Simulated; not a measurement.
# Mo2CO2 monolayer: following an unstable mode

Wanted: the energy along a soft mode of Mo2CO2 monolayer and the structure at the end.

Method: DFT LDA, scalar-relativistic, plane waves, PAW.

Report form: the programs' logs are mostly left out.

## 1. The structure

The cell holds 5 atoms: 1 C, 2 Mo and 2 O. Its edges and angles: a = 3.047 Å, b = 3.047 Å, c = 32.600 Å, α = 90.0°, β = 90.0°, γ = 120.0°. Vacuum lies along c.

## 2. Phonons on a q mesh

The cell comes from relaxations at this level that are not shown. Stability and thermal properties need the whole zone. Linear response on a 4×4×1 q mesh gives force constants as far as a supercell of that size would.

Contents of input.yaml:

```yaml
crystal:
  lattice:
    - [3.0473603928, 0.0, 0.0]
    - [-1.5236801964, 2.6390915146, 0.0]
    - [0.0, 0.0, 32.6]
  atoms:
    - { symbol: C, position: [0.0, 0.0, 0.3067484663] }
    - { symbol: Mo, position: [0.3333333333, 0.6666666667, 0.3407459856] }
    - { symbol: Mo, position: [0.6666666667, 0.3333333333, 0.2727509469] }
    - { symbol: O, position: [0.6666666667, 0.3333333333, 0.3742147815] }
    - { symbol: O, position: [0.3333333333, 0.6666666667, 0.239282151] }
  periodic: [true, true, false]
kpoints:
  mp_grid: { grid: [20, 20, 1] }
hamiltonian:
  xc: lda
scf:
  occupations: { method: methfessel_paxton, width: 0.15 }
output:
  eigenvalues: true
phonons:
  method: dfpt
  qmesh: [4, 4, 1]
  temperatures: { t_max: 1000, t_step: 50 }
  qpath:
    path:
      - [0.0, 0.0, 0.0]
      - [0.5, 0.0, 0.0]
      - [0.33333333, 0.33333333, 0.0]
      - [0.0, 0.0, 0.0]
    npoints: 10
```

The run is started by

```sh
$ dft run input.yaml --threads 8 --pin off --max-ram 14336MiB --backend cpu --events-out ev --progress --plain --runs-dir out
```

It took 19 min on 8 threads of Arm Neoverse V2, shared host; peak memory 5.4 GiB.

This run has no spin polarisation, although Mo can carry a moment.

Numbers from this step:

```yaml
gap_on_the_k_mesh: 0 eV
sum_rule_residual_before_enforcement: 6.51e-5 eV/Å²
lowest_frequency_on_the_path: -158.3 cm⁻¹
point_group: -3m
highest_frequency_on_the_path_or_at_a_solved_wavevector: 780.1 cm⁻¹
area_per_atom: 1.608 Å²
highest_optical_mode_at_the_zone_centre_no_lo_to_term: 772.5 cm⁻¹
lowest_optical_zone_centre_mode: 153.1 cm⁻¹
lowest_mode_on_the_q_mesh_acoustic_modes_at_gamma_apart: -157.4 cm⁻¹
```

Frequencies (cm⁻¹) solved at each irreducible wavevector; negative means imaginary. Frequencies by wavevector, by row:

| q in reciprocal lattice units | star | mode 1 | mode 2 | mode 3 | mode 4 | mode 13 | mode 14 | mode 15 |
| --- | --- | --- | --- | --- | --- | --- | --- | --- |
| 0 0 0 | 1 | 0 | 0 | 0 | 153.1 | 655.3 | 772.5 | 772.5 |
| 0 0.25 0 | 6 | -58 | -12.6 | 87.7 | 136.1 | 661.3 | 771.2 | 773.3 |
| 0 -0.5 0 | 3 | -122 | -106.4 | 94.6 | 140 | 661.5 | 761.5 | 769.4 |
| 0.25 0.25 0 | 6 | -157.4 | -91.7 | 87.5 | 141.4 | 647.6 | 765.7 | 780 |

Interpolated from a 4×4×1 q mesh. The phonon branches at the labelled points (cm⁻¹):

| point | branch 1 | branch 2 | branch 3 | branch 4 | branch 12 | branch 13 | branch 14 | branch 15 |
| --- | --- | --- | --- | --- | --- | --- | --- | --- |
| Γ | 0 | 0 | 0 | 153 | 553 | 655 | 772 | 772 |
| halfway | -58 | -13 | 88 | 136 | 525 | 661 | 771 | 773 |
| M | -122 | -106 | 95 | 140 | 506 | 662 | 762 | 769 |
| halfway | -140 | -112 | 83 | 150 | 497 | 649 | 765 | 775 |
| K | -118 | -86 | -86 | 174 | 490 | 636 | 774 | 774 |
| halfway | -124 | 58 | 86 | 133 | 516 | 660 | 768 | 778 |
| Γ | 0 | 0 | 0 | 153 | 553 | 655 | 772 | 772 |

Symmetry leaves 4 wavevectors to solve. The lowest mode among them, the acoustic zeros apart, lies at q = (0.25, 0.25, 0) and is imaginary, 157.4i cm⁻¹, so the energy falls along it.

## 3. The mode frozen in, largest atomic shift 0 Å

The mode followed lies at q = (0, -0.5, 0) with frequency 122.0i cm⁻¹, one of the unstable modes though not the softest. At small amplitude the distorted cell has space group no. 13 by a symmetry search on the positions. The undistorted cell that holds it gives the zero of energy on the same k mesh.

System of this step: Mo2CO2 monolayer. The cell holds 10 atoms: 2 C, 4 Mo and 4 O. Cell: a = 3.047 Å, b = 5.278 Å, c = 32.600 Å, α = 90.0°, β = 90.0°, γ = 90.0°. It derives from Mo2CO2. Vacuum lies along c.

Contents of input.yaml:

```yaml
crystal:
  lattice:
    - [3.0473603928, 0.0, 0.0]
    - [0.0, 5.2781830292, 0.0]
    - [0.0, 0.0, 32.6]
  atoms:
    - { symbol: C, position: [0.0, 0.0, 0.3067484663] }
    - { symbol: C, position: [0.5, 0.5, 0.3067484663] }
    - { symbol: Mo, position: [0.0, 0.3333333333, 0.3407459856] }
    - { symbol: Mo, position: [0.5, 0.8333333333, 0.3407459856] }
    - { symbol: Mo, position: [0.5, 0.1666666667, 0.2727509469] }
    - { symbol: Mo, position: [1.0, 0.6666666667, 0.2727509469] }
    - { symbol: O, position: [0.5, 0.1666666667, 0.3742147815] }
    - { symbol: O, position: [1.0, 0.6666666667, 0.3742147815] }
    - { symbol: O, position: [0.0, 0.3333333333, 0.239282151] }
    - { symbol: O, position: [0.5, 0.8333333333, 0.239282151] }
  periodic: [true, true, false]
kpoints:
  mp_grid: { grid: [12, 8, 1] }
hamiltonian:
  xc: lda
scf:
  occupations: { method: methfessel_paxton, width: 0.15 }
output:
  forces: true
  stress: true
  eigenvalues: true
```

The job ended after 9.8 s (8 threads; peak memory 2 GiB).

This step gave:

```yaml
energy_from_the_undistorted_cell: 0 meV/atom
```

## 4. The mode frozen in, largest atomic shift 0.08 Å

The atoms are moved along the unstable eigenvector, the largest shift by 0.08 Å, with the cell fixed.

Contents of input.yaml:

```yaml
crystal:
  lattice:
    - [3.0473603928, 0.0, 0.0]
    - [0.0, 5.2781830292, 0.0]
    - [0.0, 0.0, 32.6]
  atoms:
    - { symbol: C, position: [-0.0262522281, 0.0, 0.3067484663] }
    - { symbol: C, position: [0.5262522281, 0.5, 0.3067484663] }
    - { symbol: Mo, position: [0.024544292, 0.3333333333, 0.3407459856] }
    - { symbol: Mo, position: [0.475455708, 0.8333333333, 0.3407459856] }
    - { symbol: Mo, position: [0.475455708, 0.1666666667, 0.2727509469] }
    - { symbol: Mo, position: [1.024544292, 0.6666666667, 0.2727509469] }
    - { symbol: O, position: [0.5108212546, 0.1666666667, 0.3742147815] }
    - { symbol: O, position: [0.9891787454, 0.6666666667, 0.3742147815] }
    - { symbol: O, position: [-0.0108212546, 0.3333333333, 0.239282151] }
    - { symbol: O, position: [0.5108212546, 0.8333333333, 0.239282151] }
  periodic: [true, true, false]
kpoints:
  mp_grid: { grid: [12, 8, 1] }
hamiltonian:
  xc: lda
scf:
  occupations: { method: methfessel_paxton, width: 0.15 }
output:
  forces: true
  stress: true
  eigenvalues: true
```

The job ended after 9.6 s (8 threads; peak memory 1.9 GiB; 74 s of CPU time).

This step gave:

```
energy from the undistorted cell : -3.863 meV/atom
```

The energy, extrapolated to zero smearing, is -3.86 meV/atom against the undistorted cell.

## 5. Energy along the mode, all amplitudes (two of the runs are shown above)

An imaginary frequency means negative curvature, so the energy should fall and then rise again as anharmonic terms take over.

Numbers from this step:

```yaml
depth_at_the_lowest_point_sampled: 3.863 meV/atom
largest_atomic_shift_at_that_point: 0.08 Å
```

The energy from the parent by largest atomic shift:

| largest atomic shift (Å) | energy from the parent (meV/atom) |
| --- | --- |
| 0.0000 | 0 |
| 0.0400 | -1.30 |
| 0.0800 | -3.86 |
| 0.1400 | -1.27 |
| 0.2200 | 25.5 |

Displacement at unit largest shift by atom:

| atom | x (Å) | y (Å) | z (Å) | size |
| --- | --- | --- | --- | --- |
| C1 | -1.00 | 0.00 | 0.00 | 1.00 |
| C2 | 1.00 | 0.00 | 0.00 | 1.00 |
| Mo3 | 0.94 | 0.00 | 0.00 | 0.94 |
| Mo4 | -0.94 | 0.00 | 0.00 | 0.94 |
| Mo5 | -0.94 | 0.00 | 0.00 | 0.94 |
| Mo6 | 0.94 | 0.00 | 0.00 | 0.94 |
| O7 | 0.41 | 0.00 | 0.00 | 0.41 |
| O8 | -0.41 | 0.00 | 0.00 | 0.41 |
| O9 | -0.41 | 0.00 | 0.00 | 0.41 |
| O10 | 0.41 | 0.00 | 0.00 | 0.41 |

The lowest of the steps tried is at 0.08 Å, 3.86 meV/atom below the parent; the bottom of the well need not coincide with a step.

## 6. Relaxation from the frozen mode

Starting from the lowest point found, all atoms and the cell are let go, so that strain and other modes of the same symmetry can join in.

input.yaml: that of step 4 with these lines changed.

```diff
@@ -27 +27,10 @@
   eigenvalues: true
+  write_density: true
+  write_potential: true
+  elf: true
+  volumetric_format: npy
+relax:
+  adjacent_minimum: "off"
+  f_tol: 0.002
+  max_steps: 120
+  cell: { stress_2d_tol: 0.005 }
```

Elapsed: 4 min, on 8 threads; peak memory 2 GiB; 31 min of CPU time.

Step by step:

| step | energy less that of the first step (eV) | largest force component (eV/Å) | volume (Å³) |
| --- | --- | --- | --- |
| 1 | 0.0000 | 0.1430 | 524.36 |
| 2 | -0.0135 | 0.1128 | 524.97 |
| 3 | -0.0506 | 0.2012 | 524.27 |
| 4 | -0.0556 | 0.1878 | 524.62 |
| 5 | -0.0671 | 0.1167 | 525.27 |
| 6 | -0.0673 | 0.0903 | 525.42 |
| 7 | -0.0717 | 0.0573 | 523.34 |
| 8 | -0.0719 | 0.0414 | 524.13 |
| 9 | -0.0727 | 0.0311 | 523.85 |
| 10 | -0.0728 | 0.0052 | 523.84 |
| 11 | -0.0727 | 0.0045 | 523.96 |
| 12 | -0.0728 | 0.0016 | 523.85 |
| 13 | -0.0728 | 0.0004 | 523.86 |
| 14* | -0.0779 | 0.0008 | 523.86 |
| 15 | -0.0779 | 0.0089 | 524.06 |
| 16 | -0.0779 | 0.0022 | 524.09 |
| 17 | -0.0779 | 0.0002 | 524.10 |
| 18* | -0.0783 | 0.0002 | 524.10 |
| 19 | -0.0783 | 0.0005 | 524.12 |
| 20* | -0.0783 | 0.0005 | 524.12 |

Relaxation steps marked * repeat the geometry before them on a plane-wave basis chosen anew for their cell, so energy and pressure can jump there. Relaxation step 11 was tried and not accepted.

The run keeps the 4 symmetry operations that it works with, so distortions that break them were not tested.

| cell as run | before | after | change |
| --- | --- | --- | --- |
| a (Å) | 3.047 | 3.146 | +3.2 % |
| b (Å) | 5.278 | 5.111 | -3.2 % |

The atoms that moved most (Å, along periodic axes as changes of fractional coordinates times the final cell, across vacuum about the mean position):

| atom | dx | dy | dz | length |
| --- | --- | --- | --- | --- |
| Mo6 | 0.069 | -0.032 | -0.019 | 0.078 |
| Mo4 | -0.069 | 0.032 | 0.019 | 0.078 |
| Mo5 | -0.069 | -0.032 | -0.019 | 0.078 |
| Mo3 | 0.069 | 0.032 | 0.019 | 0.078 |
| O8 | -0.049 | 0.024 | -0.004 | 0.055 |
| O10 | 0.049 | -0.024 | 0.004 | 0.055 |
| O9 | -0.049 | -0.024 | 0.004 | 0.055 |
| O7 | 0.049 | 0.024 | -0.004 | 0.055 |

The relaxed structure:

```xyz
10
Lattice="3.1459 0.0000 0.0000 0.0000 5.1106 0.0000 0.0000 0.0000 32.6000" Properties=species:S:1:pos:R:3
C    -0.1315    0.0000   10.0000
C     1.7045    2.5553   10.0000
Mo    0.1457    1.7357   11.1276
Mo    1.4272    4.2910   11.1276
Mo    1.4272    0.8196    8.8724
Mo    3.2916    3.3749    8.8724
O     1.6561    0.8757   12.1953
O     3.0627    3.4310   12.1953
O    -0.0832    1.6796    7.8047
O     1.6561    4.2349    7.8047
```

ELF in the bc plane at fractional x = 0.526, with atoms of C and O within 0.2 Å of it. It is the smooth field of the valence electrons, not physical close to the nuclei.

Ten even steps from '_' (0.00) to '@' (0.75), each cell a mean:
```
____________________________
____________________________
____________________________
____________________________
____________________________
____________________________
____________________________
____________________________
____________________________
____________________________
____________________________
____________________________
____________________________
__......____________________
##@@@@@@%%==______________::
==******++----==----##%%%%##
==------++@@##++%%##========
++%%%%%%++--==++====++++++==
++......________..##@@@@@@@@
____________________..::::..
____________________________
____________________________
____________________________
____________________________
```
Columns run along b (5.1 Å), rows up along c (32.6 Å). Atoms in or near the plane, at fractional coordinates: C at (0.50, 0.31), O at (0.17, 0.37), O at (0.83, 0.24).

Valence density in the bc plane at fractional x = 0.526, with atoms of C and O within 0.2 Å of it. It is the smooth field of the valence electrons, not physical close to the nuclei.

Ten steps, logarithmic in the rise over the least value, from '0' (0.0 e/Å³) to '9' (5.0 e/Å³), each cell a mean:
```
00000000000000
00000000000000
00000000000000
00000000000000
00000000000000
00000000000000
00000000000000
00000000000000
00000000000000
00000000000000
00000000000000
00000000000000
00000000000000
00000000000000
47885210111222
67875433458998
55655677656776
79997544445765
43332111247986
00000000000000
00000000000000
00000000000000
00000000000000
00000000000000
```
Columns run along b (5.1 Å), rows up along c (32.6 Å). Atoms in or near the plane, at fractional coordinates: C at (0.50, 0.31), O at (0.17, 0.37), O at (0.83, 0.24).

Electrostatic potential energy in the bc plane at fractional x = 0.526, with atoms of C and O within 0.2 Å of it. With pseudopotentials it is smooth inside the atoms' cores, unlike the true potential.

Values in eV, 24 rows by 14 columns, each cell a mean:
```
  0   0   0   0   0   0   0   0   0   0   0   0   0   0
  0   0   0   0   0   0   0   0   0   0   0   0   0   0
  0   0   0   0   0   0   0   0   0   0   0   0   0   0
  0   0   0   0   0   0   0   0   0   0   0   0   0   0
  0   0   0   0   0   0   0   0   0   0   0   0   0   0
  0   0   0   0   0   0   0   0   0   0   0   0   0   0
  0   0   0   0   0   0   0   0   0   0   0   0   0   0
  0   0   0   0   0   0   0   0   0   0   0   0   0   0
  0   0   0   0   0   0   0   0   0   0   0   0   0   0
  0   0   0   0   0   0   0   0   0   0   0   0   0   0
  0   0   0   0   0   0   0   0   0   0   0   0   0   0
  0   0   0   0   0   0   0   0   0   0   0   0   0   0
  0   0   0   0   0   0   0   0   0   0   0   0   0   0
  0   0   0   0   0   0   0   0   0   0   0   0   0   0
 -5 -17 -24 -20  -8  -2  -1  -1  -2  -2  -4  -5  -5  -4
-21 -20 -23 -20 -10  -6  -6  -6  -8 -20 -37 -43 -43 -39
-15 -17 -18 -16 -12 -18 -38 -41 -30 -15 -18 -23 -23 -19
-33 -45 -46 -45 -33 -14  -9  -8  -7  -7 -11 -17 -17 -15
 -5  -7  -8  -7  -5  -3  -2  -2  -2  -4 -19 -29 -28 -14
  0   0   0   0   0   0   0   0   0   0   0   0   0   0
  0   0   0   0   0   0   0   0   0   0   0   0   0   0
  0   0   0   0   0   0   0   0   0   0   0   0   0   0
  0   0   0   0   0   0   0   0   0   0   0   0   0   0
  0   0   0   0   0   0   0   0   0   0   0   0   0   0
```
Columns run along b (5.1 Å; values clipped at the 3rd and 97th percentile), rows up along c (32.6 Å). Atoms in or near the plane, at fractional coordinates: C at (0.50, 0.31), O at (0.17, 0.37), O at (0.83, 0.24).

The distorted start has space group P2/c; the relaxation ends in P2/c.

## 7. Summary of results

| Item | Value |
| --- | --- |
| unstable mode of the parent | q = (0, -0.5, 0), 122i cm⁻¹ |
| depth at the lowest point sampled | 3.86 meV/atom |
| largest atomic shift at that point | 0.08 Å |
| space group reached (within 0.01 Å) | P2/c |
| energy gained over the parent (first relaxation, on the mesh of the frozen mode) | 11.8 meV/atom |
| area per atom, phase reached | 1.61 Å² |

Along this mode the structure falls into P2/c, 11.8 meV/atom below the parent. At the parent's cell the well is 3.863 meV/atom deep on the steps tried, with its lowest point at a shift of 0.08 Å. Relaxing atoms and cell changes the gain by +7.93 meV/atom against the lowest step (energies at zero smearing). Most of the total comes from this relaxation. The modes of the phase reached were not computed on this path. Of the 2 patterns followed to their end from this parent, this one ends 15.6 meV/atom above the lowest, P2_1/m. Each path keeps the symmetry of its pattern, so a lower phase may lie along a pattern not tried. With no gap, or one that is small against the smearing, the frequencies hang on the k mesh and the smearing, most of all near Kohn anomalies. In a sheet or slab the interpolated bending branch near Γ is rough, since the rotational sum rule isn't imposed. The starting cell was built on a prototype and not taken from a measurement.

[Logs are printed without paths, hosts, clocks, repeated set-up lines and the standing remarks that a program may print on its own settings, such as how far it seeks lower states.]

[Hosts, paths, dates, database ids (printed as entryN), source tags and the programs' standing remarks are cut or masked in the printed files.]
